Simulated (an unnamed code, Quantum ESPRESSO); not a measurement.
# Charging Mo2NO2 MXene, 1 layer, part 3 of 5

Aim: potential against charge for Mo2NO2 MXene, 1 layer facing a metal electrode, and the capacitance that follows.

Quantum ESPRESSO 7.5; plane-wave DFT, PBE, GBRV ultrasoft pseudopotentials; geometry by the unnamed code with PAW datasets.

So far. Step 3 (Ground state: charge -0.0227 e): Gauss's law asks for a slope of 180.95 q/A = -0.475 eV/Å in the gap; the run gives -0.476. Step 4 (SCF with pw.x: charge -0.0113 e): The electrode's potential over the Fermi level goes from 2.948 to 4.546 eV, the far face's from 6.129 to 6.133 eV.

### 5. Self-consistent run

File q2.in:

```
&control
  prefix = 'q2'
  outdir = './out'
  pseudo_dir = './pseudo'
  calculation = 'scf'
  tprnfor = .true.
/
&system
  ibrav = 0
  nat = 5
  ntyp = 3
  ecutwfc = 40
  ecutrho = 200
  occupations = 'smearing'
  smearing = 'fd'
  degauss = 0.004
  assume_isolated = 'esm'
  esm_bc = 'bc3'
  tot_charge = 0.0
/
&electrons
  conv_thr = 1e-08
  mixing_beta = 0.4
  electron_maxstep = 120
  mixing_mode = 'local-TF'
  startingpot = 'file'
/
ATOMIC_SPECIES
  O   15.9990  o_pbe_v1.2.uspp.F.UPF
  Mo  95.9500  mo_pbe_v1.uspp.F.UPF
  N   14.0070  n_pbe_v1.2.uspp.F.UPF
CELL_PARAMETERS angstrom
  3.15926221520527 -0.00000000000000 0.00000000000000
  -1.57963110760264 2.73600133558406 -0.00000000000000
  0.00000000000000 -0.00000000000000 20.59231901070000
ATOMIC_POSITIONS crystal
  O   0.333333333333 0.666666666667 -0.052353023429
  Mo  0.666666666667 0.333333333333 -0.002139528040
  N   -0.000000000000 -0.000000000000 0.048561788801
  Mo  0.333333333333 0.666666666667 0.099263108972
  O   0.666666666667 0.333333333333 0.149476615918
K_POINTS automatic
  30 30 1 0 0 0
```

Started as:

```sh
cp -r out/q1.save out/q2.save
OMP_NUM_THREADS=1 mpirun -n 4 pw.x -nk 4 -in q2.in > q2.out
```

The log of the run:

```text
[banner, memory and clock lines left out]
Program PWSCF v.7.5 starts
[...]
Message from routine setup:
[...]
number of electrons       =        45.00
     number of Kohn-Sham states=           28
     kinetic-energy cutoff     =      40.0000  Ry
     charge density cutoff     =     200.0000  Ry
[...]
number of k points=    91  Fermi-Dirac smearing, width (Ry)=  0.0040
[...]
Dense  grid:    57577 G-vectors     FFT dimensions: (  27,  27, 180)
[...]
The initial density is read from file :
[...]
negative rho (up, down):  4.601E-03 0.000E+00
     Starting wfcs are   38 randomized atomic wfcs
[...]
negative rho (up, down):  4.537E-03 0.000E+00
[...]
estimated scf accuracy    <       0.07349279 Ry
[...]
negative rho (up, down):  4.446E-03 0.000E+00
[...]
estimated scf accuracy    <       0.00240656 Ry
[...]
negative rho (up, down):  4.297E-03 0.000E+00
[...]
estimated scf accuracy    <       0.00260895 Ry
[...]
negative rho (up, down):  4.157E-03 0.000E+00
[...]
estimated scf accuracy    <       0.00045735 Ry
[...]
negative rho (up, down):  4.151E-03 0.000E+00
[...]
estimated scf accuracy    <       0.00036384 Ry
[...]
negative rho (up, down):  4.126E-03 0.000E+00
[...]
estimated scf accuracy    <       0.00008123 Ry
[...]
negative rho (up, down):  4.129E-03 0.000E+00
[...]
estimated scf accuracy    <       0.00019821 Ry
[...]
negative rho (up, down):  4.138E-03 0.000E+00
[...]
estimated scf accuracy    <       0.00022234 Ry
[...]
negative rho (up, down):  4.134E-03 0.000E+00
[...]
estimated scf accuracy    <       0.00006614 Ry
[...]
negative rho (up, down):  4.145E-03 0.000E+00
[...]
estimated scf accuracy    <       0.00002186 Ry
[...]
negative rho (up, down):  4.149E-03 0.000E+00
[...]
estimated scf accuracy    <       0.00000800 Ry
[...]
negative rho (up, down):  4.214E-03 0.000E+00
[...]
estimated scf accuracy    <       0.00000932 Ry
[...]
negative rho (up, down):  4.266E-03 0.000E+00
[...]
estimated scf accuracy    <       0.00000989 Ry
[...]
negative rho (up, down):  4.280E-03 0.000E+00
[...]
estimated scf accuracy    <       0.00000985 Ry
[...]
negative rho (up, down):  4.248E-03 0.000E+00
[...]
estimated scf accuracy    <       0.00000748 Ry
[...]
negative rho (up, down):  4.272E-03 0.000E+00
[...]
estimated scf accuracy    <       0.00001871 Ry
[...]
negative rho (up, down):  4.266E-03 0.000E+00
[...]
estimated scf accuracy    <       0.00001226 Ry
[...]
negative rho (up, down):  4.248E-03 0.000E+00
[...]
estimated scf accuracy    <       0.00005898 Ry
[...]
negative rho (up, down):  4.335E-03 0.000E+00
[...]
estimated scf accuracy    <       0.00005150 Ry
[...]
negative rho (up, down):  4.339E-03 0.000E+00
[...]
estimated scf accuracy    <       0.00000482 Ry
[...]
negative rho (up, down):  4.391E-03 0.000E+00
[...]
estimated scf accuracy    <       0.00000131 Ry
[...]
negative rho (up, down):  4.444E-03 0.000E+00
[...]
estimated scf accuracy    <       0.00000275 Ry
[...]
negative rho (up, down):  4.529E-03 0.000E+00
[...]
estimated scf accuracy    <       0.00000197 Ry
[...]
negative rho (up, down):  4.589E-03 0.000E+00
[...]
estimated scf accuracy    <       0.00000041 Ry
[...]
negative rho (up, down):  4.620E-03 0.000E+00
[...]
estimated scf accuracy    <       0.00000035 Ry
[...]
negative rho (up, down):  4.622E-03 0.000E+00
[...]
estimated scf accuracy    <       0.00000018 Ry
[...]
negative rho (up, down):  4.625E-03 0.000E+00
[...]
estimated scf accuracy    <       0.00000002 Ry
[...]
negative rho (up, down):  4.626E-03 0.000E+00
[...]
estimated scf accuracy    <       0.00000004 Ry
[...]
negative rho (up, down):  4.626E-03 0.000E+00
[...]
estimated scf accuracy    <       0.00000002 Ry
[...]
negative rho (up, down):  4.626E-03 0.000E+00
[...]
estimated scf accuracy    <       0.00000002 Ry
[...]
negative rho (up, down):  4.626E-03 0.000E+00
[...]
estimated scf accuracy    <       0.00000003 Ry
[...]
negative rho (up, down):  4.631E-03 0.000E+00
[...]
the Fermi energy is    -6.1346 ev
!    total energy              =    -363.51404966 Ry
     estimated scf accuracy    <          5.4E-09 Ry
     smearing contrib. (-TS)   =      -0.00206384 Ry
     internal energy E=F+TS    =    -363.51198582 Ry
[...]
one-electron contribution =  -26462.35736290 Ry
     hartree contribution      =   13221.99441520 Ry
     xc contribution           =     -58.68718489 Ry
     ewald contribution        =   12935.53814677 Ry
     convergence has been achieved in  32 iterations
     negative rho (up, down):  4.631E-03 0.000E+00
[...]
Total force =     0.000843     Total SCF correction =     0.000521
[...]
```

This step gave:

| Item | Value |
| --- | --- |
| Fermi energy | -6.135 eV |
| vacuum line at the lower end of the cell, over the Fermi level | 6.139 eV |
| slope of the potential above | -9.88e-5 eV/Å |
| vacuum line at the upper end of the cell, over the Fermi level | 6.135 eV |

The run needed 32 iterations to bring the estimated error under 1e-08 Ry.

The electrode's potential over the Fermi level goes from 4.546 to 6.135 eV, the far face's from 6.133 to 6.139 eV.

### 6. Ground state: charge 0.0113 e

q3.in is the input of step 5 with these lines changed:

```diff
@@ -1,3 +1,3 @@
 &control
-  prefix = 'q2'
+  prefix = 'q3'
   outdir = './out'
@@ -18,3 +18,3 @@
   esm_bc = 'bc3'
-  tot_charge = 0.0
+  tot_charge = 0.0113
 /
```

Started as:

```sh
cp -r out/q2.save out/q3.save
OMP_NUM_THREADS=1 mpirun -n 4 pw.x -nk 4 -in q3.in > q3.out
```

The log of the run:

```text
[banner, memory and clock lines left out]
Program PWSCF v.7.5 starts
[...]
Message from routine setup:
[...]
number of electrons       =        44.99
     number of Kohn-Sham states=           27
     kinetic-energy cutoff     =      40.0000  Ry
     charge density cutoff     =     200.0000  Ry
[...]
number of k points=    91  Fermi-Dirac smearing, width (Ry)=  0.0040
[...]
Dense  grid:    57577 G-vectors     FFT dimensions: (  27,  27, 180)
[...]
The initial density is read from file :
[...]
negative rho (up, down):  4.630E-03 0.000E+00
     Starting wfcs are   38 randomized atomic wfcs
[...]
negative rho (up, down):  4.559E-03 0.000E+00
[...]
estimated scf accuracy    <       0.07304003 Ry
[...]
negative rho (up, down):  4.463E-03 0.000E+00
[...]
estimated scf accuracy    <       0.00266121 Ry
[...]
negative rho (up, down):  4.307E-03 0.000E+00
[...]
estimated scf accuracy    <       0.00277196 Ry
[...]
negative rho (up, down):  4.207E-03 0.000E+00
[...]
estimated scf accuracy    <       0.00039932 Ry
[...]
negative rho (up, down):  4.176E-03 0.000E+00
[...]
estimated scf accuracy    <       0.00008188 Ry
[...]
negative rho (up, down):  4.108E-03 0.000E+00
[...]
estimated scf accuracy    <       0.00006468 Ry
[...]
negative rho (up, down):  4.130E-03 0.000E+00
[...]
estimated scf accuracy    <       0.00007089 Ry
[...]
negative rho (up, down):  4.113E-03 0.000E+00
[...]
estimated scf accuracy    <       0.00005618 Ry
[...]
negative rho (up, down):  4.200E-03 0.000E+00
[...]
estimated scf accuracy    <       0.00001298 Ry
[...]
negative rho (up, down):  4.169E-03 0.000E+00
[...]
estimated scf accuracy    <       0.00001092 Ry
[...]
negative rho (up, down):  4.194E-03 0.000E+00
[...]
estimated scf accuracy    <       0.00000991 Ry
[...]
negative rho (up, down):  4.189E-03 0.000E+00
[...]
estimated scf accuracy    <       0.00001019 Ry
[...]
negative rho (up, down):  4.275E-03 0.000E+00
[...]
estimated scf accuracy    <       0.00001576 Ry
[...]
negative rho (up, down):  4.340E-03 0.000E+00
[...]
estimated scf accuracy    <       0.00000468 Ry
[...]
negative rho (up, down):  4.371E-03 0.000E+00
[...]
estimated scf accuracy    <       0.00000329 Ry
[...]
negative rho (up, down):  4.367E-03 0.000E+00
[...]
estimated scf accuracy    <       0.00000521 Ry
[...]
negative rho (up, down):  4.398E-03 0.000E+00
[...]
estimated scf accuracy    <       0.00000537 Ry
[...]
negative rho (up, down):  4.421E-03 0.000E+00
[...]
estimated scf accuracy    <       0.00000152 Ry
[...]
negative rho (up, down):  4.558E-03 0.000E+00
[...]
estimated scf accuracy    <       0.00000069 Ry
[...]
negative rho (up, down):  4.586E-03 0.000E+00
[...]
estimated scf accuracy    <       0.00000037 Ry
[...]
negative rho (up, down):  4.634E-03 0.000E+00
[...]
estimated scf accuracy    <       0.00000020 Ry
[...]
negative rho (up, down):  4.642E-03 0.000E+00
[...]
estimated scf accuracy    <       0.00000031 Ry
[...]
negative rho (up, down):  4.642E-03 0.000E+00
[...]
estimated scf accuracy    <       0.00000006 Ry
[...]
negative rho (up, down):  4.642E-03 0.000E+00
[...]
estimated scf accuracy    <       0.00000002 Ry
[...]
negative rho (up, down):  4.652E-03 0.000E+00
[...]
estimated scf accuracy    <       0.00000002 Ry
[...]
negative rho (up, down):  4.655E-03 0.000E+00
[...]
estimated scf accuracy    <       0.00000008 Ry
[...]
negative rho (up, down):  4.658E-03 0.000E+00
[...]
estimated scf accuracy    <       0.00000002 Ry
[...]
negative rho (up, down):  4.658E-03 0.000E+00
[...]
the Fermi energy is    -7.7252 ev
!    total energy              =    -363.50829886 Ry
     estimated scf accuracy    <          4.2E-09 Ry
     smearing contrib. (-TS)   =      -0.00204736 Ry
     internal energy E=F+TS    =    -363.50625150 Ry
[...]
one-electron contribution =  -26457.11767465 Ry
     hartree contribution      =   13216.75149251 Ry
     xc contribution           =     -58.67821613 Ry
     ewald contribution        =   12935.53814677 Ry
     convergence has been achieved in  28 iterations
     negative rho (up, down):  4.658E-03 0.000E+00
[...]
Total force =     0.003581     Total SCF correction =     0.000427
[...]
```

This step gave:

```
Fermi energy                                                   : -7.725 eV
vacuum line at the lower end of the cell, over the Fermi level : 6.141 eV
slope of the potential above                                   : 0.2368 eV/Å
vacuum line at the upper end of the cell, over the Fermi level : 7.725 eV
```

The electrode's potential over the Fermi level goes from 6.135 to 7.725 eV, the far face's from 6.139 to 6.141 eV.

### 7. SCF with pw.x: charge 0.0227 e

q4.in is the input of step 6 with these lines changed:

```diff
@@ -1,3 +1,3 @@
 &control
-  prefix = 'q3'
+  prefix = 'q4'
   outdir = './out'
@@ -18,3 +18,3 @@
   esm_bc = 'bc3'
-  tot_charge = 0.0113
+  tot_charge = 0.0227
 /
```

Started as:

```sh
cp -r out/q3.save out/q4.save
OMP_NUM_THREADS=1 mpirun -n 4 pw.x -nk 4 -in q4.in > q4.out
```

The log of the run:

```text
[banner, memory and clock lines left out]
Program PWSCF v.7.5 starts
[...]
Message from routine setup:
[...]
number of electrons       =        44.98
     number of Kohn-Sham states=           27
     kinetic-energy cutoff     =      40.0000  Ry
     charge density cutoff     =     200.0000  Ry
[...]
number of k points=    91  Fermi-Dirac smearing, width (Ry)=  0.0040
[...]
Dense  grid:    57577 G-vectors     FFT dimensions: (  27,  27, 180)
[...]
The initial density is read from file :
[...]
negative rho (up, down):  4.657E-03 0.000E+00
     Starting wfcs are   38 randomized atomic wfcs
[...]
negative rho (up, down):  4.581E-03 0.000E+00
[...]
estimated scf accuracy    <       0.07401728 Ry
[...]
negative rho (up, down):  4.483E-03 0.000E+00
[...]
estimated scf accuracy    <       0.00274948 Ry
[...]
negative rho (up, down):  4.328E-03 0.000E+00
[...]
estimated scf accuracy    <       0.00280209 Ry
[...]
negative rho (up, down):  4.229E-03 0.000E+00
[...]
estimated scf accuracy    <       0.00041011 Ry
[...]
negative rho (up, down):  4.200E-03 0.000E+00
[...]
estimated scf accuracy    <       0.00008393 Ry
[...]
negative rho (up, down):  4.131E-03 0.000E+00
[...]
estimated scf accuracy    <       0.00006011 Ry
[...]
negative rho (up, down):  4.163E-03 0.000E+00
[...]
estimated scf accuracy    <       0.00008350 Ry
[...]
negative rho (up, down):  4.149E-03 0.000E+00
[...]
estimated scf accuracy    <       0.00007093 Ry
[...]
negative rho (up, down):  4.232E-03 0.000E+00
[...]
estimated scf accuracy    <       0.00001828 Ry
[...]
negative rho (up, down):  4.208E-03 0.000E+00
[...]
estimated scf accuracy    <       0.00000877 Ry
[...]
negative rho (up, down):  4.205E-03 0.000E+00
[...]
estimated scf accuracy    <       0.00000706 Ry
[...]
negative rho (up, down):  4.287E-03 0.000E+00
[...]
estimated scf accuracy    <       0.00000597 Ry
[...]
negative rho (up, down):  4.363E-03 0.000E+00
[...]
estimated scf accuracy    <       0.00000328 Ry
[...]
negative rho (up, down):  4.355E-03 0.000E+00
[...]
estimated scf accuracy    <       0.00000216 Ry
[...]
negative rho (up, down):  4.412E-03 0.000E+00
[...]
estimated scf accuracy    <       0.00000526 Ry
[...]
negative rho (up, down):  4.459E-03 0.000E+00
[...]
estimated scf accuracy    <       0.00000119 Ry
[...]
negative rho (up, down):  4.507E-03 0.000E+00
[...]
estimated scf accuracy    <       0.00000063 Ry
[...]
negative rho (up, down):  4.543E-03 0.000E+00
[...]
estimated scf accuracy    <       0.00000110 Ry
[...]
negative rho (up, down):  4.645E-03 0.000E+00
[...]
estimated scf accuracy    <       0.00000081 Ry
[...]
negative rho (up, down):  4.669E-03 0.000E+00
[...]
estimated scf accuracy    <       0.00000092 Ry
[...]
negative rho (up, down):  4.684E-03 0.000E+00
[...]
estimated scf accuracy    <       0.00000028 Ry
[...]
negative rho (up, down):  4.681E-03 0.000E+00
[...]
estimated scf accuracy    <       0.00000010 Ry
[...]
negative rho (up, down):  4.682E-03 0.000E+00
[...]
estimated scf accuracy    <       0.00000001 Ry
[...]
negative rho (up, down):  4.681E-03 0.000E+00
[...]
estimated scf accuracy    <       0.00000001 Ry
[...]
negative rho (up, down):  4.683E-03 0.000E+00
[...]
the Fermi energy is    -9.3345 ev
!    total energy              =    -363.50115624 Ry
     estimated scf accuracy    <          2.7E-09 Ry
     smearing contrib. (-TS)   =      -0.00203103 Ry
     internal energy E=F+TS    =    -363.49912521 Ry
[...]
one-electron contribution =  -26451.81749541 Ry
     hartree contribution      =   13211.44919173 Ry
     xc contribution           =     -58.66896831 Ry
     ewald contribution        =   12935.53814677 Ry
     convergence has been achieved in  25 iterations
     negative rho (up, down):  4.683E-03 0.000E+00
[...]
Total force =     0.007699     Total SCF correction =     0.000157
[...]
```

This step gave:

* Fermi energy: -9.335 eV
* vacuum line at the lower end of the cell, over the Fermi level: 6.142 eV
* slope of the potential above: 0.4757 eV/Å
* vacuum line at the upper end of the cell, over the Fermi level: 9.335 eV

The electrode's potential over the Fermi level goes from 7.725 to 9.335 eV, the far face's from 6.141 to 6.142 eV.

(Continued in part 4 of 5.)

[Logs are printed without paths, hosts, clocks, repeated set-up lines and the standing remarks that a program may print on its own settings, such as how far it seeks lower states.]

[Hosts, paths, dates, database ids (printed as entryN), source tags and the programs' standing remarks are cut or masked in the printed files.]

[Maps of the electrostatic potential energy from the unnamed code leave out the sawtooth potential of an applied field or a dipole correction, so their vacuum need not be flat; planar profiles and work functions include it.]
